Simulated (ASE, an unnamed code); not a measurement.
# Σ5 (001) twist boundary in a YSe-LaSe solid solution (80 atoms): cheaper and dearer calculations compared, part 2 of 3

Aim: see how far forces, energy and pressure of Σ5 (001) twist boundary in a YSe-LaSe solid solution (80 atoms) move when the settings change, and what each change costs. A setting counts as converged where the r.m.s. difference of forces stays under 1 % of the r.m.s. force.

unnamed code; Kohn-Sham DFT, PBE, PAW (set soft_2, large core), plane waves.

The cell: 18 La, 40 Se and 22 Y. The host structure and its lattice constant were typed by rule, without a check against the phase diagram. Spin–orbit coupling is left out.

So far. Step 3 (Functional revPBE): Forces differ from the reference by 7.8 meV/Å r.m.s., 1.9 % of their size; the pressure by +1.3 GPa. Step 4 (Support functions low): Forces differ from the reference by 0.48 meV/Å r.m.s., 0.12 % of their size, well within a tolerance of 1 %; the energy by -0.41 meV/atom.

## Step 5: Cutoff 350 eV

The basis is cut, and this run measures the price in accuracy. It goes from 420 to 350 eV.

This step: Kohn-Sham DFT, PBE, PAW (set soft_2, large core), plane waves (unnamed code).

Input file input.yaml:

```yaml
crystal:
  lattice:
    - [9.27148, 0.0, 0.0]
    - [0.0, 9.27148, 0.0]
    - [0.0, 0.0, 24.1552]
  atoms:
    [... the 80 atom lines of step 2 ...]
kpoints:
  mp_grid: { grid: [2, 2, 1] }
hamiltonian:
  xc: pbe
  pseudopotentials: { kind: paw, core: large }
scf:
  occupations: { method: gaussian, width: 0.05 }
output:
  forces: true
  stress: true
  populations: true
  dos:
    method: { smearing: { sigma: 0.08 } }
    de: 0.1
    projected:
      site_lists:
        La: [La]
        Se: [Se]
        "Y": ["Y"]
        lower_grain: [0, 1, 2, 3, 4, 5, 6, 7, 8, 9, 10, 11, 12, 13, 14, 15, 16, 17, 18, 19, 20, 21, 22, 23, 24, 25, 26, 27, 28, 29, 30, 31, 32, 33, 34, 35, 36, 37, 38, 39]
        upper_grain: [40, 41, 42, 43, 44, 45, 46, 47, 48, 49, 50, 51, 52, 53, 54, 55, 56, 57, 58, 59, 60, 61, 62, 63, 64, 65, 66, 67, 68, 69, 70, 71, 72, 73, 74, 75, 76, 77, 78, 79]
  eigenvalues: true
basis:
  ecutwfc: "350 eV"
```

Command:

```console
dft run input.yaml --threads 4 --pin off --max-ram 8192MiB --backend cpu --events-out ev --progress --plain --runs-dir out
```

Numbers of over 12 decimals in the logs are rounded to 6 here.

The program printed:

```text
Warning: basis.ecutwfc = 350 eV is below the records' recommended 420 eV, and the density's cutoff is lower with it unless basis.ecutrho_ratio is high enough to keep the records' density cutoff: compare with a run at a higher cutoff
[...]
Crystal: 80 atoms, lattice volume = 2076.389 Å³
Basis set: ecut = 350 eV, 30825 PW (Γ), exchange–correlation on 120×120×300 points (8 copies of the dense FFT grid, shifted against one another)
Bands: 420, of which v1, the nominal top of the filled ones, is band 340 counted from 1 (339 counted from 0)
Symmetry: 1 space group operations
[...]
k-points: 4
[...]
SCF iter   1: F=—  HF=-300464.748890 eV  |F-HF|=—  |Δ(HF+E_count)|=         —  Δρ=7.54e-2  dr2=8.56e2  ethr=3.10e-3  ⟨swp⟩=8.0  Hψ=7521  notcnv=0
[...]
SCF iter  13: F=—  HF=-300439.692595 eV  |F-HF|=—  |Δ(HF+E_count)|=   2.71e-4  Δρ=3.51e-6  dr2=5.77e-7  ethr=1.93e-9  ⟨swp⟩=3.2  Hψ=3043  notcnv=0  defer=243
SCF iter  14: F=-300439.692595 eV  HF=-300439.692595 eV  |F-HF|=3.81e-8  |Δ(HF+E_count)|=   3.42e-8  Δρ=7.89e-7  dr2=5.28e-8  ethr=1.47e-11  ⟨swp⟩=34.8  Hψ=17977  notcnv=0
SCF 1 converged in 14 iterations: F = -300439.692595 eV  dr2 = 5.28e-8
[...]
SCF converged after 14 iterations
Free energy (F): -300439.692595 eV
[...]
Internal energy: -300439.645904 eV  (E = F + TS)
E sigma→0 (E₀):  -300439.669250 eV
Entropy (-TS):   -0.046691 eV (-0.584 meV/atom)
Fermi energy:    11.046690 eV
[...]
Σ components = -300439.692595   (vs F -300439.692595, Δ=0.00e0)
--- Forces (eV/Å), atoms counted from 1 ---
  atom   1  La    -0.16878235     0.06288561    -0.34827930
  atom   2  Se     0.86033447     0.69932484    -0.03569141
  atom   3  Y      0.42118266    -0.38281068     0.91220809
  atom   4  Se    -0.40432774     0.12325993    -0.23640669
[...]
atom  80  Se    -0.30109015    -0.27454316     0.03271753
  max |Σ_I F_I| component: 3.99e-5 eV/Å
--- Stress (GPa, compression-positive) ---
        1.987311      -0.002918      -0.058660
       -0.002918       1.905681       0.029268
       -0.058660       0.029268       1.535698
  P = ⅓ Tr σ = 1.8096 GPa (18.096 kbar)
--- Band table (eV) ---
[...]
--- Löwdin populations: 80 sites ---
  site symbol       q [e]
     0     La     10.8324
     1     Se      6.2621
     2      Y     10.5171
[...]
79     Se      6.2113
  spilling = 0.003918 (of n_electrons = 680.000000)
```

It took 2.9 min on 4 threads of AMD EPYC 7R43, shared host; peak memory 6.4 GiB.

The program notes that the cutoff lies under the one recommended for these potentials.

Forces differ from the reference by 0.23 meV/Å r.m.s., 0.056 % of their size, well within a tolerance of 1 %; the energy by +2.6 meV/atom.

## Step 6: Γ point alone

Dropping to Γ tests how far the cell itself samples the zone.

Edit input.yaml of step 5 so:

```diff
@@ -8,3 +8,3 @@
 kpoints:
-  mp_grid: { grid: [2, 2, 1] }
+  mp_grid: { grid: [1, 1, 1] }
 hamiltonian:
@@ -19,3 +19,3 @@
   dos:
-    method: { smearing: { sigma: 0.08 } }
+    method: { smearing: { sigma: 0.15 } }
     de: 0.1
@@ -29,3 +29 @@
   eigenvalues: true
-basis:
-  ecutwfc: "350 eV"
```

The program printed:

```text
[...]
Crystal: 80 atoms, lattice volume = 2076.389 Å³
Basis set: ecut = 420 eV, 40573 PW (Γ), exchange–correlation on 128×128×324 points (8 copies of the dense FFT grid, shifted against one another)
Bands: 420, of which v1, the nominal top of the filled ones, is band 340 counted from 1 (339 counted from 0)
Symmetry: 1 space group operations
[...]
k-points: 1
[...]
SCF iter   1: F=—  HF=-300463.186701 eV  |F-HF|=—  |Δ(HF+E_count)|=         —  Δρ=6.97e-2  dr2=6.71e2  ethr=3.10e-3  ⟨swp⟩=8.0  Hψ=1892  notcnv=0
[...]
SCF iter  17: F=-300440.250186 eV  HF=-300440.250186 eV  |F-HF|=7.95e-8  |Δ(HF+E_count)|=   1.10e-8  Δρ=5.78e-7  dr2=8.48e-8  ethr=1.47e-11  ⟨swp⟩=36.0  Hψ=4332  notcnv=0
SCF 1 converged in 17 iterations: F = -300440.250186 eV  dr2 = 8.48e-8
[...]
SCF converged after 17 iterations
Free energy (F): -300440.250186 eV
[...]
Internal energy: -300440.178238 eV  (E = F + TS)
E sigma→0 (E₀):  -300440.214212 eV
Entropy (-TS):   -0.071948 eV (-0.899 meV/atom)
Fermi energy:    11.019023 eV
[...]
--- Forces (eV/Å), atoms counted from 1 ---
  atom   1  La    -0.20904471     0.04251246    -0.41151871
  atom   2  Se     0.85509444     0.59625852     0.10493079
  atom   3  Y      0.46097787    -0.42488384     0.67651792
  atom   4  Se    -0.33779818     0.20045532    -0.18457438
  atom   5  Y     -0.08891270     0.31365968     0.67727950
  atom   6  Se    -0.15948611    -0.05156018    -0.57796801
  atom   7  Y     -0.04840093    -0.08331740     0.21083772
  atom   8  Se    -0.06360396     0.26725361     0.02975359
  atom   9  La    -0.02490856    -0.46466242    -0.09756816
  atom  10  Se     0.60535458     0.08588690    -0.43536241
  atom  11  Y     -0.33128370    -0.17784850     0.76358107
  atom  12  Se    -0.68676104    -0.18431671    -0.62108116
  atom  13  La     0.00809890    -0.34880412     0.18388753
  atom  14  Se     0.61844836    -0.03966886    -0.17398039
[...]
atom  79  Y     -0.48233954    -0.07124741    -0.67263116
  atom  80  Se    -0.20322634    -0.27910420    -0.06051774
  max |Σ_I F_I| component: 1.16e-5 eV/Å
--- Stress (GPa, compression-positive) ---
        1.545099      -0.012495      -0.044616
       -0.012495       1.335423       0.016504
       -0.044616       0.016504       2.550832
  P = ⅓ Tr σ = 1.8105 GPa (18.105 kbar)
--- Band table (eV) ---
[...]
--- Löwdin populations: 80 sites ---
  site symbol       q [e]
     0     La     10.8013
     1     Se      6.2698
     2      Y     10.5172
[...]
79     Se      6.2193
  spilling = 0.003876 (of n_electrons = 680.000000)
```

Elapsed: 41 s, on 4 threads; peak memory 2.9 GiB; 2.6 min of CPU time.

Forces differ from the reference by 92 meV/Å r.m.s., 23 % of their size, far over a tolerance of 1 %; the energy by -4.4 meV/atom. The setting is coarser than the default on purpose.

## Step 7: All settings compared

Each row is set against the plane-wave reference (Kohn-Sham DFT, PBE, PAW (set soft_2, large core), plane waves; r.m.s. force component 0.407 eV/Å). Energies are set beside the reference only for runs with its functional, potentials and electron count. The program adds a Pulay correction for the finite basis to its stress, so pressure follows the cutoff otherwise than in a code without one. Times are for 4 threads of AMD EPYC 7R43, shared host. The reference's time includes Bader charges, the DOS, ELF and grids, which some other runs skip.

```
                  run  Δ force, r.m.s. (meV/Å)  share of r.m.s. force (%)  Δ energy (meV/atom)  Δ pressure (GPa)  cycles     time  host memory (GiB)
            reference                        -                          -                    -                 -      14  7.2 min                6.1
    functional revPBE                     7.83                       1.93                    -              1.35      14    4 min                6.0
support functions low                    0.478                      0.118               -0.413            0.0049      17  3.8 min                4.2
        cutoff 350 eV                    0.228                     0.0562                 2.59            0.0019      14  2.9 min                6.4
        Γ point alone                     91.8                       22.6                -4.38            0.0028      17     41 s                2.9
```

## Step 8: What the reference run shows

With the settings judged, the reference run is read for its physics.

Neighbours are counted within 3.63 Å (Se-Y), 3.83 Å (Se-La).

Length of the force by element and coordination:

```
element  coordination  atoms  mean length of the force (eV/Å)  spread   least   most
     La           all     18                            0.465   0.155   0.203  0.838
     Se           all     40                            0.783   0.287   0.108   1.46
     Se             5      9                            0.723   0.298   0.108   1.05
     Se             6     31                            0.801   0.282   0.194   1.46
      Y           all     22                            0.460   0.361  0.0619   1.12
      Y             5      9                            0.859   0.195   0.589   1.12
      Y             6     13                            0.184  0.0902  0.0619  0.365
```

Löwdin charges by element and coordination (they lack the spilled electrons, 0.033 e an atom on average):

```
element  coordination  atoms  mean charge (e)  spread   least    most
     La           all     18            0.104  0.0424  0.0512   0.174
     Se           all     40           -0.228  0.0531  -0.332  -0.127
     Se             5      9           -0.218  0.0504  -0.276  -0.135
     Se             6     31           -0.230  0.0536  -0.332  -0.127
      Y           all     22            0.450  0.0139   0.424   0.483
      Y             5      9            0.463  0.0118   0.447   0.483
      Y             6     13            0.442  0.0072   0.424   0.453
```

By region:

```
     region  atoms  mean length of the force (eV/Å)
lower grain     40                            0.683
upper grain     40                            0.563
```

Bader charges by element and coordination:

```
element  coordination  atoms  mean Bader charge (e)  spread  least   most
     La           all     18                   1.39  0.0541   1.30   1.48
     Se           all     40                  -1.49  0.0443  -1.59  -1.39
     Se             5      9                  -1.44  0.0275  -1.47  -1.39
     Se             6     31                  -1.50  0.0374  -1.59  -1.44
      Y           all     22                   1.57  0.0565   1.48   1.63
      Y             5      9                   1.50  0.0166   1.48   1.52
      Y             6     13                   1.61  0.0065   1.61   1.63
```

States in the cell by windows of 0.5 eV, zero at the Fermi level; the larger projections on atomic orbitals stand beside the total:

```
from (eV)  to (eV)  total  Se p  upper grain  lower grain   Y d  La d  La f
      -10     -6.5    0.0   0.0          0.0          0.0   0.0   0.0   0.0
     -6.5       -6    2.9   1.8          1.5          1.4   0.3   0.3   0.0
       -6     -5.5   15.3  10.0          7.5          7.8   1.4   1.5   0.1
     -5.5       -5   29.8  20.5         13.8         16.0   2.5   2.4   0.1
       -5     -4.5   41.2  30.1         21.0         20.0   3.8   3.9   0.2
     -4.5       -4   73.5  54.2         36.4         36.8   8.3   7.7   0.5
       -4     -3.5   42.9  32.4         21.1         21.6   4.6   3.6   0.6
     -3.5       -3   22.6  17.8         12.2         10.3   1.7   1.5   0.6
       -3     -2.5   11.6   9.3          6.1          5.5   0.6   0.8   0.4
     -2.5       -2    0.1   0.1          0.0          0.0   0.0   0.0   0.0
       -2     -1.5    1.3   0.0          0.6          0.6   0.7   0.5   0.0
     -1.5       -1    4.8   0.3          2.4          2.3   2.3   1.9   0.1
       -1     -0.5    8.5   0.6          4.1          4.1   4.1   3.0   0.4
     -0.5        0   24.4   1.8         11.7         11.7  10.9   8.1   1.6
        0      0.5   28.1   1.8         13.4         13.3  11.8   8.0   3.4
      0.5        1   31.8   1.5         15.1         15.0  11.9   8.1   6.6
```

Between -26 and -10 eV lie 320 more states.

The stored curve holds about 599 of the 680 electrons; the rest, give or take the few that broadening carries across the Fermi level, lie in deeper levels below its range.

The levels nearest the highest filled one (over half full), pooled over k-points and spins:

```
level less the highest filled one (eV)  occupation
                               -0.0649        1.98
                               -0.0616        1.98
                               -0.0477        1.95
                               -0.0316        1.86
                               -0.0103        1.61
                                     0        1.44
                                0.0213       0.979
                                0.0325        0.73
                                0.0347       0.685
                                0.0485       0.425
                                0.0615       0.245
                                0.0808       0.087
```

Planar average of the electrostatic potential energy along the normal, with the Fermi level as zero, after a running mean with a triangular window 4 Å wide at its base:

```
height (Å)  potential energy (eV)
       0.0                  -8.93
       0.7                  -7.63
       1.3                  -6.65
       2.1                  -7.45
       2.7                  -8.88
       3.4                  -8.38
       4.2                  -6.81
       4.8                  -7.01
       5.5                  -8.72
       6.1                  -8.87
       6.9                  -7.11
       7.6                  -6.78
       8.2                  -8.03
       8.9                  -8.79
       9.5                  -6.94
      10.3                  -4.83
      11.0                  -5.88
      11.6                  -8.14
      12.4                  -8.76
      13.0                  -7.34
      13.7                  -6.72
      14.5                  -8.20
      15.1                  -9.01
      15.8                  -7.52
      16.4                  -6.65
      17.1                  -7.59
      17.9                  -9.08
      18.5                  -8.24
      19.2                  -6.75
      19.8                  -7.09
      20.6                  -8.83
      21.3                  -8.23
      21.9                  -5.98
      22.7                  -4.94
      23.3                  -6.44
      24.0                  -8.81
```

Valence density in the ca plane at fractional y = 0.000, with atoms of La and Se and Y within 0.2 Å of it. It is the smooth field of the valence electrons, not physical close to the nuclei.

Ten steps, logarithmic in the rise over the least value, from '0' (0.0 e/Å³) to '9' (3.6 e/Å³), each cell a mean:
```
66456533688887545654665358999743565466433688
56666422478876434666654236888633456665422477
45554311246654223455542123554312345554211245
23332100123432111233321112332211223432100123
23432101233432111223211123343211123432100233
35553101245543211244421234554321245553101245
46664211345554322356532235565432356664212355
46664211345554322355532235665432356664212355
35553201244543211244321234554321245553111345
23332100123332111122211123343211123432101233
11211000012221000111110011222110112221000112
01110000001110000011100001111000011110000011
11110000011111000111100001111100011110000011
12211000122322111122211112332211122321000123
23332001234443211234321123444321234543101234
34543101345554322355532234555422346654211345
35653101345554322466532235665432356764212356
34543101345554212355431234555422356664201345
23332001234443211233321123444321234543101234
22322100123332111223211112333211123332100123
34443210134442112344432112333211234443210234
56665321357765323566643224676422356665322467
66666433578887435666664347999733566666433578
65256533688887545652565358999843565256534688
```
Columns run along c (16.0 Å, from fractional 0.34 to 1.00 of the cell), rows up along a (9.3 Å). Atoms in or near the plane, at fractional coordinates: La at (0.00, 0.00), Se at (0.37, 0.00), La at (0.50, 0.00), Se at (0.62, 0.00), Y at (0.74, 0.00), Se at (0.87, 0.00).

(Part 2 of 3 ends here.)

[Logs are printed without paths, hosts, clocks, repeated set-up lines and the standing remarks that a program may print on its own settings, such as how far it seeks lower states.]

[Hosts, paths, dates, database ids (printed as entryN), source tags and the programs' standing remarks are cut or masked in the printed files.]
